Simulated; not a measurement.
# Random alloy of the monoclinic HfO2-TiO2 line, x = 0.0625 (96 atoms): from LDA to hybrid functionals, part 2 of 3

What does exact exchange change in random alloy of the monoclinic HfO2-TiO2 line, x = 0.0625 (96 atoms)?

Kohn-Sham DFT, PBE, PAW (set soft_2), plane waves.

The cell: 30 Hf, 64 O and 2 Ti. The host structure and its lattice constant were typed by rule, without a check against the phase diagram. Sampling is at Γ alone, for a cell whose shortest periodic width is 10 Å. The levels lack spin–orbit coupling.

So far. Step 2 (Plane-wave single point): The r.m.s. force component of 0.49 eV/Å and the pressure of 4.0 GPa set the scale for the differences below.

## Step 3: Functional HSE06

HSE06 mixes in a quarter of exact exchange at short range, which counters self-interaction, at a higher cost.

This step: Kohn-Sham DFT, HSE06, PAW (set soft_2), plane waves.

File input.yaml:

```yaml
crystal:
  lattice:
    - [10.24762, 0.0, 0.0]
    - [0.0, 10.3473, 0.0]
    - [-1.76883, 0.0, 10.45795]
  atoms:
    [... the 96 atom lines of step 2 ...]
kpoints:
  mp_grid: { grid: [1, 1, 1] }
hamiltonian:
  xc: hse06
scf:
  occupations: { method: fixed }
output:
  forces: true
  stress: true
  populations: true
  dos:
    method: { smearing: { sigma: 0.08 } }
    de: 0.1
    projected: { site_lists: { Hf: [Hf], O: [O], Ti: [Ti] } }
  eigenvalues: true
```

Run with:

```bash
> dft run input.yaml --threads 4 --pin off --max-ram 8192MiB --backend cpu --events-out ev --progress --plain --runs-dir out
```

Numbers of over 12 decimals in the logs are rounded to 6 here.

The program printed:

```text
Warning: output.stress: scf.convergence.dr2_threshold = 1e-7 eV (the SCF's general default) is looser than the 1.6e-9 eV advised for a printed stress (1e-10 eV for each atom of the cell: 96, of which 16 are counted). What an SCF threshold leaves in a stress goes as its square root, and in the free energy as the threshold itself, and one threshold admits the most on a small cell: [...]
Warning: output.stress: scf.exx.energy_threshold = 1e-6 eV is looser than the 1.6e-7 eV advised for a stress under a hybrid functional (1e-8 eV for each atom of the cell: 96, of which 16 are counted). Every SCF of the exchange loop can meet its threshold on dr2 while the loop round them stops early: [...]
exact exchange: scf.exx.singularity resolves to wigner_seitz, which cuts the screened interaction at the faces of the exchange supercell's Wigner-Seitz cell, so that each pair interacts once, at the shortest of its separations (the periodic images that this leaves out come, [...]
[...]
davidson cushion auto → on  (no smearing: the cushion is to keep the highest requested band from converging to the state above it; pin scf.eigensolver.cushion to override)
Crystal: 96 atoms, lattice volume = 1108.911 Å³
Basis set: ecut = 420 eV, 21705 PW (Γ), exchange–correlation on 144×144×144 points (8 copies of the dense FFT grid, shifted against one another)
Bands: 713, of which v1, the nominal top of the filled ones, is band 594 counted from 1 (593 counted from 0)
Symmetry: 1 space group operations
[...]
k-points: 1
[...]
SCF iter   1: F=—  HF=-513124.834606 eV  |F-HF|=—  |Δ(HF+E_count)|=         —  Δρ=5.21e-3  dr2=6.15e-1  ethr=1.77e-3  ⟨swp⟩=6.0  Hψ=2938  notcnv=0
[...]
SCF iter   6: F=—  HF=-513124.764901 eV  |F-HF|=—  |Δ(HF+E_count)|=   1.94e-4  Δρ=2.34e-4  dr2=6.54e-4  ethr=3.24e-7  ⟨swp⟩=4.0  Hψ=1681  notcnv=0
SCF iter   7: F=-513124.764820 eV  HF=-513124.764917 eV  |F-HF|=9.70e-5  |Δ(HF+E_count)|=   1.59e-5  Δρ=1.16e-4  dr2=1.52e-4  ethr=5.51e-8  ⟨swp⟩=4.0  Hψ=1598  notcnv=0
SCF 1 stopped early in 7 iterations: F = -513124.764820 eV  dr2 = 1.52e-4
[...]
Exchange kernel: α = 0.2500, screened, ω = 0.2079 Å⁻¹, Wigner–Seitz truncation, v(0) = 923.1980 eV·Å³, q-mesh 1×1×1, nearest image of the exchange supercell L = 10.25 Å, pair-density grid 50×50×50, without the augmentation charges, whose exchange is taken in its separable form (sized by the pseudopotential files, [...]
Frozen-core exchange: fock
SCF iter   1: F=—  HF=-513129.934895 eV  |F-HF|=—  |Δ(HF+E_count)|=         —  Δρ=1.57e-2  dr2=3.99e0  ethr=1.28e-7  ⟨swp⟩=8.0  Hψ=4501  notcnv=0
[...]
SCF iter   8: F=—  HF=-513128.263063 eV  |F-HF|=—  |Δ(HF+E_count)|=   2.07e-3  Δρ=2.00e-4  dr2=5.18e-4  ethr=1.28e-7  ⟨swp⟩=4.0  Hψ=1891  notcnv=0
SCF iter   9: F=-513128.262938 eV  HF=-513128.263004 eV  |F-HF|=6.60e-5  |Δ(HF+E_count)|=   5.94e-5  Δρ=8.17e-5  dr2=1.80e-4  ethr=3.52e-8  ⟨swp⟩=4.0  Hψ=1685  notcnv=0
SCF 2 stopped early in 9 iterations: F = -513128.262938 eV  dr2 = 1.80e-4
  Residual-converged pass: ⟨swp⟩=4.0  Hψ=2470  notcnv=0  max |occ|·‖R‖ = 3.6e-6 eV (tolerance 6.7e-6 eV)  dr2=1.81e-4  dr2_onsite=9.90e-6  max |Δocc| = 0.0e0
[...]
hybrid outer 1: dexx = +6.317e-1 eV, tail = 1.54e-2 eV
[...]
Frozen-core exchange: fock
SCF iter   1: F=—  HF=-513128.233445 eV  |F-HF|=—  |Δ(HF+E_count)|=         —  Δρ=1.53e-4  dr2=2.03e-4  ethr=6.49e-6  ⟨swp⟩=3.0  Hψ=1570  notcnv=0
[...]
SCF iter   9: F=—  HF=-513128.233560 eV  |F-HF|=—  |Δ(HF+E_count)|=   5.03e-8  Δρ=1.35e-6  dr2=2.43e-8  ethr=1.30e-11 (applied; sched 1.06e-12)  ⟨swp⟩=10.0  Hψ=1875  notcnv=0
SCF iter  10: F=-513128.233560 eV  HF=-513128.233560 eV  |F-HF|=6.98e-10  |Δ(HF+E_count)|=   5.41e-9  Δρ=2.99e-7  dr2=5.72e-10  ethr=9.64e-12 (applied; sched 1.06e-12)  ⟨swp⟩=3.0  Hψ=1573  notcnv=0
SCF 3 converged in 10 iterations: F = -513128.233560 eV  dr2 = 5.72e-10
[...]
hybrid outer 2: dexx = +7.473e-5 eV, tail = 1.80e-6 eV, Δε = 1.43e-2 eV (about 3.69e-4 eV left of the loop's levels), ΔF = 2.18e-2 eV/Å (tail 4.30e-3)
[...]
Frozen-core exchange: fock
SCF iter   1: F=—  HF=-513128.233552 eV  |F-HF|=—  |Δ(HF+E_count)|=         —  Δρ=3.84e-6  dr2=1.55e-7  ethr=7.58e-10  ⟨swp⟩=8.0  Hψ=1762  notcnv=0
[...]
SCF iter   4: F=-513128.233552 eV  HF=-513128.233552 eV  |F-HF|=3.78e-9  |Δ(HF+E_count)|=   4.42e-8  Δρ=6.61e-7  dr2=4.60e-9  ethr=1.21e-11 (applied; sched 1.00e-12)  ⟨swp⟩=10.0  Hψ=1788  notcnv=0
SCF 4 converged in 4 iterations: F = -513128.233552 eV  dr2 = 4.60e-9
[...]
hybrid SCF converged: 3 outer / 23 inner (+7 warm-up), last move |dexx| = 5.19e-8 eV, tail = 1.45e-8 eV
Stability not checked: this state was not tested for a lower state beside it, because the functional holds exact exchange (a hybrid, or Hartree-Fock), whose exchange loop this test does not read (fock_operator; see scf.lower_state_search)
Free energy (F): -513128.233552 eV
Frozen-core exchange: fock
[...]
Internal energy: -513128.233552 eV  (E = F + TS)
E sigma→0 (E₀):  -513128.233552 eV
Fermi energy:    12.665547 eV
[...]
Σ components = -513128.233552   (vs F -513128.233552, Δ=0.00e0)
--- Forces (eV/Å), atoms counted from 1 ---
  atom   1  Hf    -0.30808227     0.51833146     0.54007749
  atom   2  Hf     0.61939049    -0.44917676     0.81428707
  atom   3  Hf    -0.77238007    -0.10489192    -0.40469456
  atom   4  Hf     0.68407893    -0.69079286     0.84767655
[...]
atom  96  O      0.12743004     0.12124725    -0.11397682
  max |Σ_I F_I| component: 8.67e-5 eV/Å
--- Stress (GPa, compression-positive) ---
       -1.821919       0.047647       0.574153
        0.047647      -1.918798       0.163792
        0.574152       0.163792      -1.541822
  P = ⅓ Tr σ = -1.7608 GPa (-17.608 kbar)
--- Band table (eV) ---
[...]
--- Löwdin populations: 96 sites ---
  site symbol       q [e]
     0     Hf     24.4430
     1     Hf     24.4372
     2     Hf     24.4412
[...]
95      O      6.7510
  spilling = 0.002871 (of n_electrons = 1188.000000)
```

Wall time 10 min (4 threads of AMD EPYC 9R14 (Zen 4), shared host); peak memory 5.8 GiB.

The program notes that the exchange threshold is loose for the stress and the SCF threshold is loose for the stress.

Forces differ from the reference by 88 meV/Å r.m.s., 18 % of their size; the pressure by -5.7 GPa and the gap by +1.5 eV. It took 10 min and 30 cycles; the reference's time can't be set against it, since the two runs asked for unlike analyses.

Read from the output:

```yaml
free_energy: -513128.2336 eV
free_energy_per_atom: -5345.0858 eV/atom
scf_cycles: 30
pressure: -1.761 GPa
r_m_s_force_component: 0.5124 eV/Å
longest_force: 2.323 eV/Å
fermi_energy: 12.67 eV
spacing_of_highest_filled_and_lowest_empty_level: 3.593 eV
spilling_of_the_projection: 0.002871
```

Length of the force by element and coordination:

```csv
element,coordination,atoms,mean length of the force (eV/Å),spread,least,most
Hf,all,30,0.877,0.323,0.113,1.57
O,all,64,0.722,0.459,0.158,2.32
O,3,32,0.785,0.522,0.158,2.32
O,4,32,0.658,0.374,0.210,1.69
Ti,all,2,1.10,0.343,0.761,1.45
```

Löwdin charges by element and coordination (they lack the spilled electrons, 0.036 e an atom on average):

```csv
element,coordination,atoms,mean charge (e),spread,least,most
Hf,all,30,1.56,0.0081,1.55,1.58
O,all,64,-0.731,0.0233,-0.77,-0.693
O,3,32,-0.709,0.0085,-0.724,-0.693
O,4,32,-0.753,0.0075,-0.77,-0.739
Ti,all,2,1.63,4.0e-4,1.63,1.63
```

Density of states as counts of states in windows of 1 eV (from the Fermi level), total and the larger projections:

```csv
from (eV),to (eV),total,O p,Hf d
-10,-7,0.0,0.0,0.0
-7,-6,0.1,0.1,0.0
-6,-5,21.0,15.0,4.1
-5,-4,82.6,59.7,17.7
-4,-3,58.9,45.8,9.0
-3,-2,74.5,62.7,7.7
-2,-1,85.4,75.5,6.4
-1,0,60.2,56.4,2.1
0,1,1.3,1.3,0.0
1,3,0.0,0.0,0.0
3,4,6.1,0.6,0.2
4,5,7.6,1.1,0.3
```

The curve was stored every 0.10 eV, coarse against its broadening of 0.08 eV, so these counts are rough.

With fixed occupations the program's Fermi level is the highest filled level; weight inside the gap is the broadening of levels at its edges.

Between -26 and -10 eV lie 548 more states.

The stored curve holds about 932 of the 1188 electrons; the rest, give or take the few that broadening carries across the Fermi level, lie in deeper levels below its range.

The levels nearest the highest filled one (over half full), pooled over k-points and spins:

```csv
level less the highest filled one (eV),occupation
-0.452,2
-0.450,2
-0.433,2
-0.179,2
-0.162,2
0,2
3.59,0
3.74,0
3.85,0
4.07,0
4.42,0
4.49,0
```

## Step 4: Functional r2SCAN (500 eV)

The meta-GGA r2SCAN uses the kinetic energy density as well as the density and its gradient. Besides, the cutoff goes from 420 to 500 eV.

This step: Kohn-Sham DFT, r2SCAN, PAW (set soft_2), plane waves.

Edit input.yaml of step 3 so:

```diff
@@ -10,3 +10,3 @@
 hamiltonian:
-  xc: hse06
+  xc: r2scan
 scf:
```

The program printed:

```text
[...]
Crystal: 96 atoms, lattice volume = 1108.911 Å³
Basis set: ecut = 500 eV, 28129 PW (Γ), exchange–correlation on 300×320×320 points (64 copies of the dense FFT grid, shifted against one another)
Bands: 713, of which v1, the nominal top of the filled ones, is band 594 counted from 1 (593 counted from 0)
Symmetry: 1 space group operations
[...]
k-points: 1
[...]
SCF iter   1: F=—  HF=-513581.427052 eV  |F-HF|=—  |Δ(HF+E_count)|=         —  Δρ=1.49e-2  dr2=3.38e0  dr2_τ=6.58e0  ethr=1.77e-3  ⟨swp⟩=4.0  Hψ=1961  notcnv=0  defer=115
[...]
SCF iter  11: F=—  HF=-513582.600789 eV  |F-HF|=—  |Δ(HF+E_count)|=   6.17e-9  Δρ=3.27e-6  dr2=1.10e-7  dr2_τ=1.90e-8  ethr=5.43e-11  ⟨swp⟩=2.0  Hψ=1164  notcnv=0  defer=113
SCF iter  12: F=-513582.600789 eV  HF=-513582.600789 eV  |F-HF|=1.69e-9  |Δ(HF+E_count)|=   1.79e-8  Δρ=8.18e-7  dr2=7.89e-9  dr2_τ=6.45e-10  ethr=8.42e-12  ⟨swp⟩=10.0  Hψ=2889  notcnv=0
SCF 1 converged in 12 iterations: F = -513582.600789 eV  dr2 = 7.89e-9
[...]
SCF converged after 12 iterations
Free energy (F): -513582.600789 eV
[...]
Internal energy: -513582.600789 eV  (E = F + TS)
E sigma→0 (E₀):  -513582.600789 eV
Fermi energy:    13.345157 eV
[...]
Σ components = -513582.600789   (vs F -513582.600789, Δ=0.00e0)
--- Forces (eV/Å), atoms counted from 1 ---
  atom   1  Hf    -0.25072117     0.50425173     0.59286325
  atom   2  Hf     0.55079469    -0.43796130     0.74932959
  atom   3  Hf    -0.82698530    -0.10078857    -0.45373473
  atom   4  Hf     0.72420838    -0.69963975     0.90768834
[...]
atom  96  O      0.05896609     0.11976282    -0.13017887
  max |Σ_I F_I| component: 1.66e-5 eV/Å
--- Stress (GPa, compression-positive) ---
       -1.732488       0.044287       0.701360
        0.044288      -1.806612       0.158830
        0.701359       0.158830      -1.179777
  P = ⅓ Tr σ = -1.5730 GPa (-15.730 kbar)
--- Band table (eV) ---
[...]
--- Löwdin populations: 96 sites ---
  site symbol       q [e]
     0     Hf     24.4926
     1     Hf     24.4880
     2     Hf     24.4922
[...]
95      O      6.7309
  spilling = 0.002651 (of n_electrons = 1188.000000)
```

Wall time 55 s (4 threads); peak memory 4.1 GiB.

Forces differ from the reference by 38 meV/Å r.m.s., 7.6 % of their size; the pressure by -5.5 GPa and the gap by +0.30 eV. It took 55 s and 12 cycles; the reference's time can't be set against it, since the two runs asked for unlike analyses.

## Step 5: Functional LDA

LDA has no gradient correction and tends to overbind.

This step: Kohn-Sham DFT, LDA, PAW (set soft_2), plane waves.

Edit input.yaml of step 4 so:

```diff
@@ -10,3 +10,3 @@
 hamiltonian:
-  xc: r2scan
+  xc: lda
 scf:
```

The program printed:

```text
[...]
Crystal: 96 atoms, lattice volume = 1108.911 Å³
Basis set: ecut = 420 eV, 21705 PW (Γ)
Bands: 713, of which v1, the nominal top of the filled ones, is band 594 counted from 1 (593 counted from 0)
Symmetry: 1 space group operations
[...]
k-points: 1
[...]
SCF iter   1: F=—  HF=-504922.346216 eV  |F-HF|=—  |Δ(HF+E_count)|=         —  Δρ=2.07e-2  dr2=4.60e0  ethr=1.77e-3  ⟨swp⟩=4.0  Hψ=1958  notcnv=0  defer=115
[...]
SCF iter  11: F=—  HF=-504921.179655 eV  |F-HF|=—  |Δ(HF+E_count)|=   5.15e-8  Δρ=3.12e-6  dr2=1.22e-7  ethr=6.99e-11  ⟨swp⟩=2.0  Hψ=1162  notcnv=0  defer=113
SCF iter  12: F=-504921.179655 eV  HF=-504921.179655 eV  |F-HF|=3.62e-8  |Δ(HF+E_count)|=   2.18e-8  Δρ=2.33e-6  dr2=6.26e-8  ethr=8.42e-12  ⟨swp⟩=11.0  Hψ=3017  notcnv=0
SCF 1 converged in 12 iterations: F = -504921.179655 eV  dr2 = 6.26e-8
[...]
SCF converged after 12 iterations
Free energy (F): -504921.179655 eV
[...]
Internal energy: -504921.179655 eV  (E = F + TS)
E sigma→0 (E₀):  -504921.179655 eV
Fermi energy:    13.320180 eV
[...]
Σ components = -504921.179655   (vs F -504921.179655, Δ=0.00e0)
--- Forces (eV/Å), atoms counted from 1 ---
  atom   1  Hf    -0.20718496     0.55229082     0.52753435
  atom   2  Hf     0.48290708    -0.30694570     0.72826299
  atom   3  Hf    -0.76794982    -0.18875800    -0.38560770
  atom   4  Hf     0.67912078    -0.74812185     0.81802796
[...]
atom  96  O      0.14822550     0.11060370    -0.12084047
  max |Σ_I F_I| component: 6.70e-5 eV/Å
--- Stress (GPa, compression-positive) ---
       -9.704814       0.037962      -0.065636
        0.037962      -9.819823       0.151992
       -0.065636       0.151992      -9.117845
  P = ⅓ Tr σ = -9.5475 GPa (-95.475 kbar)
--- Band table (eV) ---
[...]
--- Löwdin populations: 96 sites ---
  site symbol       q [e]
     0     Hf     24.6456
     1     Hf     24.6409
     2     Hf     24.6448
[...]
95      O      6.6548
  spilling = 0.002609 (of n_electrons = 1188.000000)
```

Elapsed: 30 s, on 4 threads; peak memory 2.3 GiB.

Forces differ from the reference by 87 meV/Å r.m.s., 18 % of their size; the pressure by -14 GPa and the gap by -0.060 eV.

## Step 6: Functional PBEsol

PBEsol restores the gradient expansion of exchange for slowly varying densities and usually gives shorter bonds in solids than PBE.

This step: Kohn-Sham DFT, PBEsol, PAW (set soft_2), plane waves.

Edit input.yaml of step 5 so:

```diff
@@ -10,3 +10,3 @@
 hamiltonian:
-  xc: lda
+  xc: pbesol
 scf:
```

The program printed:

```text
[...]
Crystal: 96 atoms, lattice volume = 1108.911 Å³
Basis set: ecut = 420 eV, 21705 PW (Γ), exchange–correlation on 144×144×144 points (8 copies of the dense FFT grid, shifted against one another)
Bands: 713, of which v1, the nominal top of the filled ones, is band 594 counted from 1 (593 counted from 0)
Symmetry: 1 space group operations
[...]
k-points: 1
[...]
SCF iter   1: F=—  HF=-508956.057333 eV  |F-HF|=—  |Δ(HF+E_count)|=         —  Δρ=1.85e-2  dr2=3.45e0  ethr=1.77e-3  ⟨swp⟩=4.0  Hψ=1960  notcnv=0  defer=115
[...]
SCF iter  12: F=—  HF=-508955.192829 eV  |F-HF|=—  |Δ(HF+E_count)|=   4.98e-8  Δρ=3.35e-6  dr2=1.25e-7  ethr=8.42e-12  ⟨swp⟩=4.0  Hψ=2226  notcnv=0
SCF iter  13: F=-508955.192829 eV  HF=-508955.192829 eV  |F-HF|=1.57e-9  |Δ(HF+E_count)|=   1.76e-8  Δρ=5.78e-7  dr2=4.52e-9  ethr=8.42e-12  ⟨swp⟩=2.0  Hψ=2264  notcnv=0
SCF 1 converged in 13 iterations: F = -508955.192829 eV  dr2 = 4.52e-9
[...]
SCF converged after 13 iterations
Free energy (F): -508955.192829 eV
[...]
Internal energy: -508955.192829 eV  (E = F + TS)
E sigma→0 (E₀):  -508955.192829 eV
Fermi energy:    13.569678 eV
[...]
Σ components = -508955.192829   (vs F -508955.192829, Δ=0.00e0)
--- Forces (eV/Å), atoms counted from 1 ---
  atom   1  Hf    -0.18377546     0.52652321     0.57029859
  atom   2  Hf     0.45726748    -0.36224159     0.70866052
  atom   3  Hf    -0.84977360    -0.14352071    -0.42928286
  atom   4  Hf     0.73957989    -0.71709271     0.86784354
[...]
atom  96  O      0.07545984     0.10880466    -0.11443460
  max |Σ_I F_I| component: 2.61e-5 eV/Å
--- Stress (GPa, compression-positive) ---
       -3.575404       0.034758       0.339463
        0.034758      -3.534610       0.149423
        0.339463       0.149423      -3.072473
  P = ⅓ Tr σ = -3.3942 GPa (-33.942 kbar)
--- Band table (eV) ---
[...]
--- Löwdin populations: 96 sites ---
  site symbol       q [e]
     0     Hf     24.6209
     1     Hf     24.6161
     2     Hf     24.6201
[...]
95      O      6.6667
  spilling = 0.002629 (of n_electrons = 1188.000000)
```

It took 34 s on 4 threads; peak memory 2.4 GiB; 2.2 min of CPU time.

Forces differ from the reference by 46 meV/Å r.m.s., 9.3 % of their size; the pressure by -7.4 GPa and the gap by -0.013 eV.

## Step 7: Another setting: scf.lower_state_search = "off" and total_charge = 1

Changed here: scf.lower_state_search = "off" and total_charge = 1.

This step: Kohn-Sham DFT, PBE, PAW (set soft_2), plane waves.

input.yaml, the sections that differ from step 6:

```yaml
hamiltonian:
  xc: pbe
scf:
  occupations: { method: fixed }
  lower_state_search: "off"
output:
  forces: true
  stress: true
  populations: true
  dos:
    method: { smearing: { sigma: 0.1 } }
    de: 0.1
    projected: { site_lists: { Hf: [Hf], O: [O], Ti: [Ti] } }
  eigenvalues: true
total_charge: 1
# crystal, kpoints: as in step 6
```

The program printed:

```text
Error: inconsistent input (scf.occupations.method, magnetization): a σ = 0 step fill (method: fixed, or a smearing width below the step floor) cannot realise an odd electron count (1187) without a locked total moment — the per-k integer fill puts the same N_el/2 bands in each spin channel; [...]
```

Elapsed: 0.08 s, on 4 threads; peak memory 0.13 GiB.

The run ended with an error.

The program's message: “Error: inconsistent input (scf.occupations.method, magnetization): a σ = 0 step fill (method: fixed, or a smearing width below the step floor) cannot realise an odd electron count (1187) without a loc …”

Runs without a result: scf.lower_state_search = "off" and total_charge = 1 (refused).

## Step 8: What each setting buys

Differences are against the plane-wave reference (Kohn-Sham DFT, PBE, PAW (set soft_2), plane waves), whose r.m.s. force component is 0.493 eV/Å. Times are for 4 threads of AMD EPYC 9R14 (Zen 4), shared host. The reference's time includes grids, which some other runs skip.

```csv
run,"Δ force, r.m.s. (meV/Å)",share of r.m.s. force (%),Δ pressure (GPa),Δ gap (eV),cycles,time,host memory (GiB)
reference,-,-,-,-,11,34 s,2.4
functional HSE06,87.6,17.8,-5.73,1.46,30,10 min,5.8
functional r2SCAN (500 eV),37.6,7.63,-5.54,0.297,12,55 s,4.1
functional LDA,86.9,17.6,-13.5,-0.0604,12,30 s,2.3
functional PBEsol,45.9,9.31,-7.36,-0.0133,13,34 s,2.4
```

(Part 2 of 3 ends here.)

[Logs are printed without paths, hosts, clocks, repeated set-up lines and the standing remarks that a program may print on its own settings, such as how far it seeks lower states.]

[Hosts, paths, dates, database ids (printed as entryN), source tags and the programs' standing remarks are cut or masked in the printed files.]
